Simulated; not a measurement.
**Simulated STM of V(100)-(2x1)-Bi surface alloy**

Aim: Tersoff-Hamann images and vacuum spectra of V(100)-(2x1)-Bi surface alloy.

Calculated with an electronic-structure code; plane-wave DFT, PBEsol, built-in PAW, in the first sound run; inputs show where later runs differ.

## (1) Set-up

The cell holds 10 atoms: 9 V and 1 Bi. Cell: a = 6.040 Å, b = 3.020 Å, c = 23.340 Å, α = 90.0°, β = 90.0°, γ = 90.0°. Vacuum lies along c.

## (2) Relaxing the slab

The structure is relaxed first, because levels and dipoles at a surface follow the positions of the outer atoms.

input.yaml

```yaml
crystal:
  lattice:
    - [6.04, 0.0, 0.0]
    - [0.0, 3.02, 0.0]
    - [0.0, 0.0, 23.34]
  atoms:
    - { symbol: V, position: [0.0, 0.0, 0.3641816624] }
    - { symbol: V, position: [0.5, 0.0, 0.3641816624] }
    - { symbol: V, position: [0.25, 0.5, 0.4288774636] }
    - { symbol: V, position: [0.75, 0.5, 0.4288774636] }
    - { symbol: V, position: [0.0, 0.0, 0.4935732648] }
    - { symbol: V, position: [0.5, 0.0, 0.4935732648] }
    - { symbol: V, position: [0.25, 0.5, 0.558269066] }
    - { symbol: V, position: [0.75, 0.5, 0.558269066] }
    - { symbol: V, position: [0.0, 0.0, 0.6229648672] }
    - { symbol: Bi, position: [0.5, 0.0, 0.6358183376] }
kpoints:
  mp_grid: { grid: [5, 9, 1] }
hamiltonian:
  xc: pbesol
scf:
  occupations: { method: fermi_dirac, width: 0.1 }
  convergence: { dr2_threshold: 1.0e-08 }
efield:
  axis: 3
  dipole_correction: true
  ramp_position: 0.97
  ramp_width: 0.06
relax:
  f_tol: 0.015
  max_steps: 90
  constraints: [{ sites: [0, 1, 2, 3] }]
output:
  write_potential: true
  write_density: true
  volumetric_format: npy
```

The run is started by

```sh
> dft run input.yaml --threads 4 --pin off --max-ram 6144MiB --backend cpu --events-out ev --progress --plain --runs-dir out
```

Numbers of over 12 decimals in the logs are rounded to 6 here.

The log of the run:

```text
Engine: dft, x86_64-unknown-linux-gnu
Pseudopotentials: kind: paw
Pseudopotential: V, paw, valence charge 13, recommended cutoff 420 eV (normal), V.paw
Pseudopotential: Bi, paw, valence charge 15, recommended cutoff 420 eV (normal), Bi.paw
Functional definition: PBEsol
  exchange = pbesol_x
  correlation = pbesol_c
Crystal: 10 atoms, lattice volume = 425.740 Å³
Basis set: ecut = 420 eV, 8285 PW (Γ), exchange–correlation on 90×48×320 points (8 copies of the dense FFT grid, shifted against one another)
Bands: 80, of which v1, the nominal top of the filled ones, is band 66 counted from 1 (65 counted from 0)
Symmetry: 4 space group operations
Space group: Pmm2 (ITA 25), of the structure as read, at distance tolerance 7.5e-5 Å
k-points: 15 of 45
Non-local potential: V, projectors of the file, l = 0: 3, l = 1: 2, l = 2: 3, l = 3: 1
Non-local potential: Bi, projectors of the file, l = 0: 2, l = 1: 2, l = 2: 2, l = 3: 2
PAW form: soft (Blöchl's): semilocal exchange-correlation on the pseudo side does not see the compensation charge
PAW frozen core: V, regenerated for the run's functional, and the local potential with it (the file was generated under x = pbe(κ = 0.804, μ = 0.219515), c = pbe(β = 0.066725))
PAW frozen core: Bi, regenerated for the run's functional, and the local potential with it (the file was generated under x = pbe(κ = 0.804, μ = 0.219515), c = pbe(β = 0.066725))
PAW one-centre angular grid: V, 590 points (default); XC on 64 Gauss nodes
PAW one-centre angular grid: Bi, 590 points (default); XC on 64 Gauss nodes
Initial density: superposition of atomic densities (neutral atoms: chi_scale 0, normalization atom), corrected by the library's trained network
Initial wavefunctions: pseudopotential atomic-orbital guess
Functional: x = pbesol(κ = 0.804, μ = 0.123457), c = pbesol(β = 0.046)
SCF iter   1: F=—  HF=-38204.357759 eV  |F-HF|=—  |Δ(HF+E_count)|=         —  Δρ=9.12e-3  dr2=1.09e0  ethr=1.77e-3  p=0.006 e·Å  D=2.66e-3 V/Å  ΔV_dip=-0.06 eV  dr2_dipole=1.98e-1  V_vac-E_F(+/−)=3.83/3.89 eV  ⟨swp⟩=9.3  Hψ=5482  notcnv=0
efield: sawtooth ramp at fractional position 0.9700 (set: `efield.ramp_position`, or a place that a band, a saddle search or an elastic batch's reference lends), width 0.0600; the density the first Hamiltonian is built on has a dipole p = 0.006 e·Å; the dipole correction subtracts the counter field D = 2.66e-3 V/Å, which shifts the + side's vacuum level by -0.06 eV against the − side's; the planar-averaged density in the ramp window peaks in size at 3.7e-5 e/Å³
preconditioner: auto → LDOS  [metal: Δε(μ)=0.011 eV  Ē_g=3.113 eV  σ=0.100 eV  W_gap=0.03  n_scr=74 (ndim 8)  ℏωp=12.7 eV  f_vac=0.577  D(μ)=13.98/eV (n_scr^D=108)  β→1.0]
SCF iter   2: F=—  HF=-38204.349553 eV  |F-HF|=—  |Δ(HF+E_count)|=   8.21e-3  Δρ=7.14e-3  dr2=2.73e-1  ethr=8.24e-4  p=0.021 e·Å  D=9.05e-3 V/Å  ΔV_dip=-0.21 eV  dr2_dipole=1.54e-5  V_vac-E_F(+/−)=3.64/3.85 eV  ⟨swp⟩=2.5  Hψ=2082  notcnv=0
SCF iter   3: F=—  HF=-38204.302035 eV  |F-HF|=—  |Δ(HF+E_count)|=   4.75e-2  Δρ=2.10e-3  dr2=3.06e-2  ethr=2.07e-4  p=0.021 e·Å  D=8.75e-3 V/Å  ΔV_dip=-0.20 eV  dr2_dipole=7.76e-3  V_vac-E_F(+/−)=3.66/3.86 eV  ⟨swp⟩=2.9  Hψ=2243  notcnv=0
SCF iter   4: F=—  HF=-38204.298919 eV  |F-HF|=—  |Δ(HF+E_count)|=   3.12e-3  Δρ=3.33e-4  dr2=1.45e-3  ethr=2.32e-5  p=0.024 e·Å  D=1.02e-2 V/Å  ΔV_dip=-0.24 eV  dr2_dipole=4.92e-4  V_vac-E_F(+/−)=3.64/3.87 eV  ⟨swp⟩=2.6  Hψ=1887  notcnv=0
SCF iter   5: F=—  HF=-38204.299074 eV  |F-HF|=—  |Δ(HF+E_count)|=   1.55e-4  Δρ=1.36e-4  dr2=2.26e-4  ethr=1.10e-6  p=0.026 e·Å  D=1.12e-2 V/Å  ΔV_dip=-0.26 eV  dr2_dipole=5.30e-5  V_vac-E_F(+/−)=3.63/3.89 eV  ⟨swp⟩=2.1  Hψ=1593  notcnv=0
SCF iter   6: F=—  HF=-38204.299118 eV  |F-HF|=—  |Δ(HF+E_count)|=   4.38e-5  Δρ=1.05e-4  dr2=8.74e-5  ethr=1.71e-7  p=0.028 e·Å  D=1.19e-2 V/Å  ΔV_dip=-0.28 eV  dr2_dipole=2.78e-6  V_vac-E_F(+/−)=3.62/3.90 eV  ⟨swp⟩=2.2  Hψ=1632  notcnv=0
SCF iter   7: F=—  HF=-38204.299123 eV  |F-HF|=—  |Δ(HF+E_count)|=   5.31e-6  Δρ=4.22e-5  dr2=1.33e-5  ethr=6.62e-8  p=0.029 e·Å  D=1.24e-2 V/Å  ΔV_dip=-0.29 eV  dr2_dipole=1.32e-6  V_vac-E_F(+/−)=3.62/3.91 eV  ⟨swp⟩=2.1  Hψ=1532  notcnv=0
SCF iter   8: F=—  HF=-38204.299128 eV  |F-HF|=—  |Δ(HF+E_count)|=   5.28e-6  Δρ=1.25e-5  dr2=9.15e-7  ethr=1.00e-8  p=0.030 e·Å  D=1.27e-2 V/Å  ΔV_dip=-0.30 eV  dr2_dipole=7.25e-9  V_vac-E_F(+/−)=3.62/3.92 eV  ⟨swp⟩=2.7  Hψ=1716  notcnv=0
SCF iter   9: F=—  HF=-38204.299113 eV  |F-HF|=—  |Δ(HF+E_count)|=   1.57e-5  Δρ=5.59e-6  dr2=2.25e-7  ethr=6.93e-10  p=0.030 e·Å  D=1.27e-2 V/Å  ΔV_dip=-0.30 eV  dr2_dipole=4.85e-9  V_vac-E_F(+/−)=3.62/3.92 eV  ⟨swp⟩=3.0  Hψ=1857  notcnv=0
SCF iter  10: F=—  HF=-38204.299113 eV  |F-HF|=—  |Δ(HF+E_count)|=   2.10e-7  Δρ=2.06e-6  dr2=2.53e-8  ethr=1.70e-10  p=0.030 e·Å  D=1.27e-2 V/Å  ΔV_dip=-0.30 eV  dr2_dipole=4.03e-10  V_vac-E_F(+/−)=3.62/3.92 eV  ⟨swp⟩=2.4  Hψ=1645  notcnv=0
SCF iter  11: F=-38204.299113 eV  HF=-38204.299113 eV  |F-HF|=9.92e-9  |Δ(HF+E_count)|=   2.05e-8  Δρ=5.67e-7  dr2=2.52e-9  ethr=7.58e-12  p=0.030 e·Å  D=1.28e-2 V/Å  ΔV_dip=-0.30 eV  dr2_dipole=1.24e-10  V_vac-E_F(+/−)=3.62/3.92 eV  ⟨swp⟩=11.0  Hψ=8916  notcnv=0
SCF 1 converged in 11 iterations: F = -38204.299113 eV  dr2 = 2.52e-9
  greatest PAW one-centre occupation: 1.000 electrons in one spin orbital (limit 2), on the V atom at site 4 (counted from 0), in its partial waves of l = 0
relax step   1: F+E_penalty+E_count = -38204.29911284 eV  Δ(F+E_penalty+E_count) = +0.000e0 eV  max|allowed force component| = 1.950e0 eV/Å  Δτ_max = 0.0000 Å  (11 SCF iters, accepted)
Initial density: handed on by an earlier stage of this run
Initial wavefunctions: those handed on with the density
iter 1 solved again at ethr=1.88e-3 eV; its pass at ethr=3.10e-3 eV (dr2=2.48e0 eV) is discarded
SCF iter   1: F=—  HF=-38204.944830 eV  |F-HF|=—  |Δ(HF+E_count)|=         —  Δρ=1.34e-2  dr2=2.50e0  ethr=1.88e-3  p=0.030 e·Å  D=1.28e-2 V/Å  ΔV_dip=-0.30 eV  dr2_dipole=7.08e-2  V_vac-E_F(+/−)=3.65/3.95 eV  ⟨swp⟩=1.1  Hψ=4228  notcnv=0
efield: sawtooth ramp at fractional position 0.9700 (set: `efield.ramp_position`, or a place that a band, a saddle search or an elastic batch's reference lends), width 0.0600; the density the first Hamiltonian is built on has a dipole p = 0.030 e·Å; the dipole correction subtracts the counter field D = 1.28e-2 V/Å, which shifts the + side's vacuum level by -0.30 eV against the − side's; the planar-averaged density in the ramp window peaks in size at 5.0e-6 e/Å³
[...]
SCF iter  11: F=-38204.914171 eV  HF=-38204.914171 eV  |F-HF|=5.78e-9  |Δ(HF+E_count)|=   2.21e-8  Δρ=6.45e-7  dr2=4.13e-9  ethr=7.58e-12  p=0.023 e·Å  D=9.68e-3 V/Å  ΔV_dip=-0.23 eV  dr2_dipole=1.35e-9  V_vac-E_F(+/−)=3.68/3.90 eV  ⟨swp⟩=10.3  Hψ=8247  notcnv=0
SCF 3 converged in 11 iterations: F = -38204.914171 eV  dr2 = 4.13e-9
relax step   3: F+E_penalty+E_count = -38204.91417111 eV  Δ(F+E_penalty+E_count) = -1.557e-1 eV  max|allowed force component| = 3.128e-1 eV/Å  Δτ_max = 0.1948 Å  (11 SCF iters, accepted)
[...]
relax step   4: F+E_penalty+E_count = -38204.92762855 eV  Δ(F+E_penalty+E_count) = -1.346e-2 eV  max|allowed force component| = 7.283e-2 eV/Å  Δτ_max = 0.0748 Å  (10 SCF iters, accepted)
[...]
relax step   5: F+E_penalty+E_count = -38204.92747171 eV  Δ(F+E_penalty+E_count) = +1.568e-4 eV  max|allowed force component| = 9.790e-2 eV/Å  Δτ_max = 0.0226 Å  (9 SCF iters, rejected (line search))
SCF iter   1: F=—  HF=-38204.930315 eV  |F-HF|=—  |Δ(HF+E_count)|=         —  Δρ=1.79e-3  dr2=4.52e-2  ethr=3.69e-4  p=0.022 e·Å  D=9.18e-3 V/Å  ΔV_dip=-0.21 eV  dr2_dipole=1.34e-3  V_vac-E_F(+/−)=3.68/3.90 eV  ⟨swp⟩=2.0  Hψ=1640  notcnv=0
efield: sawtooth ramp at fractional position 0.9700 (set: `efield.ramp_position`, or a place that a band, a saddle search or an elastic batch's reference lends), width 0.0600; the density the first Hamiltonian is built on has a dipole p = 0.022 e·Å; the dipole correction subtracts the counter field D = 9.18e-3 V/Å, which shifts the + side's vacuum level by -0.21 eV against the − side's; the planar-averaged density in the ramp window peaks in size at 2.3e-6 e/Å³
preconditioner: auto → LDOS  [metal: Δε(μ)=0.008 eV  Ē_g=3.221 eV  σ=0.100 eV  W_gap=0.02  n_scr=74 (ndim 8)  ℏωp=12.7 eV  f_vac=0.585  D(μ)=12.08/eV (n_scr^D=74)  β→1.0]
SCF iter   2: F=—  HF=-38204.929065 eV  |F-HF|=—  |Δ(HF+E_count)|=   1.25e-3  Δρ=1.29e-3  dr2=1.51e-2  ethr=3.42e-5  p=0.020 e·Å  D=8.58e-3 V/Å  ΔV_dip=-0.20 eV  dr2_dipole=4.80e-4  V_vac-E_F(+/−)=3.70/3.90 eV  ⟨swp⟩=1.5  Hψ=1395  notcnv=0
SCF iter   3: F=—  HF=-38204.928602 eV  |F-HF|=—  |Δ(HF+E_count)|=   4.63e-4  Δρ=3.14e-4  dr2=8.40e-4  ethr=1.14e-5  p=0.021 e·Å  D=9.11e-3 V/Å  ΔV_dip=-0.21 eV  dr2_dipole=1.04e-8  V_vac-E_F(+/−)=3.69/3.90 eV  ⟨swp⟩=2.0  Hψ=1444  notcnv=0
SCF iter   4: F=—  HF=-38204.928552 eV  |F-HF|=—  |Δ(HF+E_count)|=   4.98e-5  Δρ=8.65e-5  dr2=5.50e-5  ethr=6.37e-7  p=0.021 e·Å  D=9.10e-3 V/Å  ΔV_dip=-0.21 eV  dr2_dipole=4.74e-6  V_vac-E_F(+/−)=3.69/3.90 eV  ⟨swp⟩=2.2  Hψ=1609  notcnv=0
SCF iter   5: F=—  HF=-38204.928531 eV  |F-HF|=—  |Δ(HF+E_count)|=   2.16e-5  Δρ=1.80e-5  dr2=2.31e-6  ethr=4.17e-8  p=0.021 e·Å  D=9.11e-3 V/Å  ΔV_dip=-0.21 eV  dr2_dipole=2.40e-7  V_vac-E_F(+/−)=3.69/3.90 eV  ⟨swp⟩=2.4  Hψ=1625  notcnv=0
SCF iter   6: F=—  HF=-38204.928498 eV  |F-HF|=—  |Δ(HF+E_count)|=   3.28e-5  Δρ=3.82e-6  dr2=1.09e-7  ethr=1.75e-9  p=0.021 e·Å  D=9.12e-3 V/Å  ΔV_dip=-0.21 eV  dr2_dipole=3.57e-9  V_vac-E_F(+/−)=3.69/3.90 eV  ⟨swp⟩=3.0  Hψ=1910  notcnv=0
SCF iter   7: F=—  HF=-38204.928498 eV  |F-HF|=—  |Δ(HF+E_count)|=   2.69e-7  Δρ=2.38e-6  dr2=3.99e-8  ethr=7.58e-12  p=0.021 e·Å  D=9.12e-3 V/Å  ΔV_dip=-0.21 eV  dr2_dipole=5.81e-10  V_vac-E_F(+/−)=3.69/3.90 eV  ⟨swp⟩=11.8  Hψ=9998  notcnv=0
SCF iter   8: F=-38204.928498 eV  HF=-38204.928498 eV  |F-HF|=3.73e-9  |Δ(HF+E_count)|=   5.48e-8  Δρ=8.63e-7  dr2=4.93e-9  ethr=7.58e-12  p=0.021 e·Å  D=9.12e-3 V/Å  ΔV_dip=-0.21 eV  dr2_dipole=3.76e-10  V_vac-E_F(+/−)=3.69/3.90 eV  ⟨swp⟩=8.7  Hψ=8500  notcnv=0
SCF 6 converged in 8 iterations: F = -38204.928498 eV  dr2 = 4.93e-9
relax step   6: F+E_penalty+E_count = -38204.92849816 eV  Δ(F+E_penalty+E_count) = -8.696e-4 eV  max|allowed force component| = 5.082e-3 eV/Å  Δτ_max = 0.0110 Å  (8 SCF iters, accepted)
NSCF: frozen V_eff on 15 k-points
the band table was solved once a step of the walk had ended and its energy, with any forces and stress, was formed, with the checks that follow a solve (5580 applications of the Hamiltonian). They found nothing against the state; the energy, forces and stress were not computed again (output.eigenvalues in the input reference)
WARN: The input density's exchange-correlation potential varies sharply where the density is thin. Do not read a vacuum level from v_tot or v_xc, or from such a field of the output density. On a cell that repeats whose density bears no net charge and no dipole along the vacuum's axis use v_es (v_loc + v_h of the components); under efield.dipole_correction with no amplitude use v_es + v_field, which holds any external [...]
SCF converged after 8 iterations
Free energy (F): -38204.928498 eV
Harris-Foulkes:  -38204.928498 eV  (|F-HF|=3.73e-9)
Internal energy: -38204.516500 eV  (E = F + TS)
E sigma→0 (E₀):  -38204.722499 eV
Entropy (-TS):   -0.411998 eV (-41.200 meV/atom)
Fermi energy:    3.257006 eV
Dipole field:    D = 0.009098 V/Å  (p = 0.021406 e·Å, saw-weighted, corrected)
Work function:   Φ+ = 3.6859 eV   Φ− = 3.8982 eV
Levels:          The Fermi level and band energies are counted from a zero that moves with the ramp; work functions are not
--- Per-component energies (eV) ---
  E_band       = -3076.471128
  E_kinetic    = 3323.815933
  E_local      = -165810.185896  (includes V_loc(G=0)·N_el)
  E_nonlocal   = 174.187645
  E_hartree    = 81462.169691
  E_xc         = -1309.029919
  E_vxc        = -1619.255415  (∫ρ·V_xc dr)
  E_paw        = -20291.319822  (= ΣΔE_a)
  E_vpaw       = -2069.569750  (= ΣTr[D̂ρ^β])
  E_aug_tail   = 0.001857  (compensation charges beyond the density's cutoff)
  E_efield     = 0.000097  (sawtooth field / dipole correction)
  E_vefield    = 0.208499  (∫n·V_field dr)
  E_ewald      = 64244.407049
  E_core_change = 1.436864  (= ΣΔE_core)
  E_smearing   = -0.411998  (= −TS)
  E_closure    = 0.000000  (closes the sum)
  Σ components = -38204.928498   (vs F -38204.928498, Δ=0.00e0)
--- Forces (eV/Å), atoms counted from 1 ---
  atom   1  V      0.00000000     0.00000000     1.30134229
  atom   2  V      0.00000000     0.00000000     1.42247968
  atom   3  V      0.26048826     0.00000000    -1.36732594
  atom   4  V     -0.26048826     0.00000000    -1.36732594
  atom   5  V      0.00000000     0.00000000    -0.00059348
  atom   6  V      0.00000000     0.00000000     0.00508161
  atom   7  V      0.00178269     0.00000000     0.00104116
  atom   8  V     -0.00178269     0.00000000     0.00104116
  atom   9  V      0.00000000     0.00000000     0.00088936
  atom  10  Bi     0.00000000     0.00000000     0.00340327
  max |Σ_I F_I| component: 3.32e-5 eV/Å
--- Band table (eV; the first three rows and the last of 15) ---
  k-point 0: bands = [... 62 lower, 3.2668, 3.3291, 3.5008, 3.5106, 3.5229, 3.5629, 3.6252, 3.7321, ... 10 higher]
  k-point 1: bands = [... 62 lower, 3.1369, 3.1512, 3.3293, 3.4626, 3.5736, 3.6443, 3.6693, 3.7190, ... 10 higher]
  k-point 2: bands = [... 62 lower, 2.7839, 2.8835, 2.9814, 3.1546, 3.3565, 3.5327, 3.5714, 3.7808, ... 10 higher]
  k-point 14: bands = [... 62 lower, 2.5189, 2.5597, 2.7905, 2.8659, 3.0385, 3.4738, 3.5717, 3.7540, ... 10 higher]
--- Relaxed structure (6 steps of the walk, 5 accepted, 0 SCFs on fresh bases) ---
  F+E_penalty+E_count = -38204.92849816 eV   max|allowed force component| = 5.082e-3 eV/Å
  atoms:
    - { symbol: V, position: [0.0, 0.0, 0.3641816624] }
    - { symbol: V, position: [0.5, 0.0, 0.3641816624] }
    - { symbol: V, position: [0.25, 0.5, 0.4288774636] }
    - { symbol: V, position: [0.750000, 0.5, 0.4288774636] }
    - { symbol: V, position: [0.0, 0.0, 0.486137] }
    - { symbol: V, position: [0.5, 0.0, 0.490300] }
    - { symbol: V, position: [0.236685, 0.5, 0.551968] }
    - { symbol: V, position: [0.763315, 0.5, 0.551968] }
    - { symbol: V, position: [0.0, 0.0, 0.604043] }
    - { symbol: Bi, position: [0.5, 0.0, 0.633476] }
```

It took 69 s on 4 threads of Intel Xeon Platinum 8375C at 2.90GHz (Ice Lake), shared host; peak memory 1.3 GiB; 4.4 min of CPU time.

This run has no spin polarisation, although V can carry a moment.

Relaxation path:

```
step  energy less that of the first step (eV)  largest force component (eV/Å)
   1                                   0.0000                          1.9498
   2                                  -0.4594                          1.1717
   3                                  -0.6151                          0.3128
   4                                  -0.6285                          0.0728
   5                                  -0.6284                          0.0979
   6                                  -0.6294                          0.0051
```

Relaxation step 5 was tried and not accepted.

The run keeps the 4 symmetry operations that it works with, so distortions that break them were not tested.

The atoms that moved most (Å):

| atom | dx | dy | dz | length |
| --- | --- | --- | --- | --- |
| V9 | 0.000 | 0.000 | -0.442 | 0.442 |
| V5 | 0.000 | 0.000 | -0.174 | 0.174 |
| V7 | -0.080 | 0.000 | -0.147 | 0.168 |
| V8 | 0.080 | 0.000 | -0.147 | 0.168 |
| V6 | 0.000 | 0.000 | -0.076 | 0.076 |
| Bi10 | 0.000 | 0.000 | -0.055 | 0.055 |

Numbers from this step:

| Quantity | Value |
| --- | --- |
| energy at zero smearing | -38204.7225 eV |
| work function, upper face | 3.686 eV |
| work function, lower face | 3.898 eV |
| dipole along the normal | 0.02141 e·Å |
| step between the vacuum levels | -0.2124 eV |

The relaxation took 6 steps and lowered the energy by 0.63 eV; the largest force on the free atoms ends at 0.0051 eV/Å.

The work function of the upper face is 3.69 eV.

[end of part 1 of 4]

[Logs are printed without paths, hosts, clocks, repeated set-up lines and the standing remarks that a program may print on its own settings, such as how far it seeks lower states.]

[Hosts, paths, dates, database ids (printed as entryN), source tags and the programs' standing remarks are cut or masked in the printed files.]
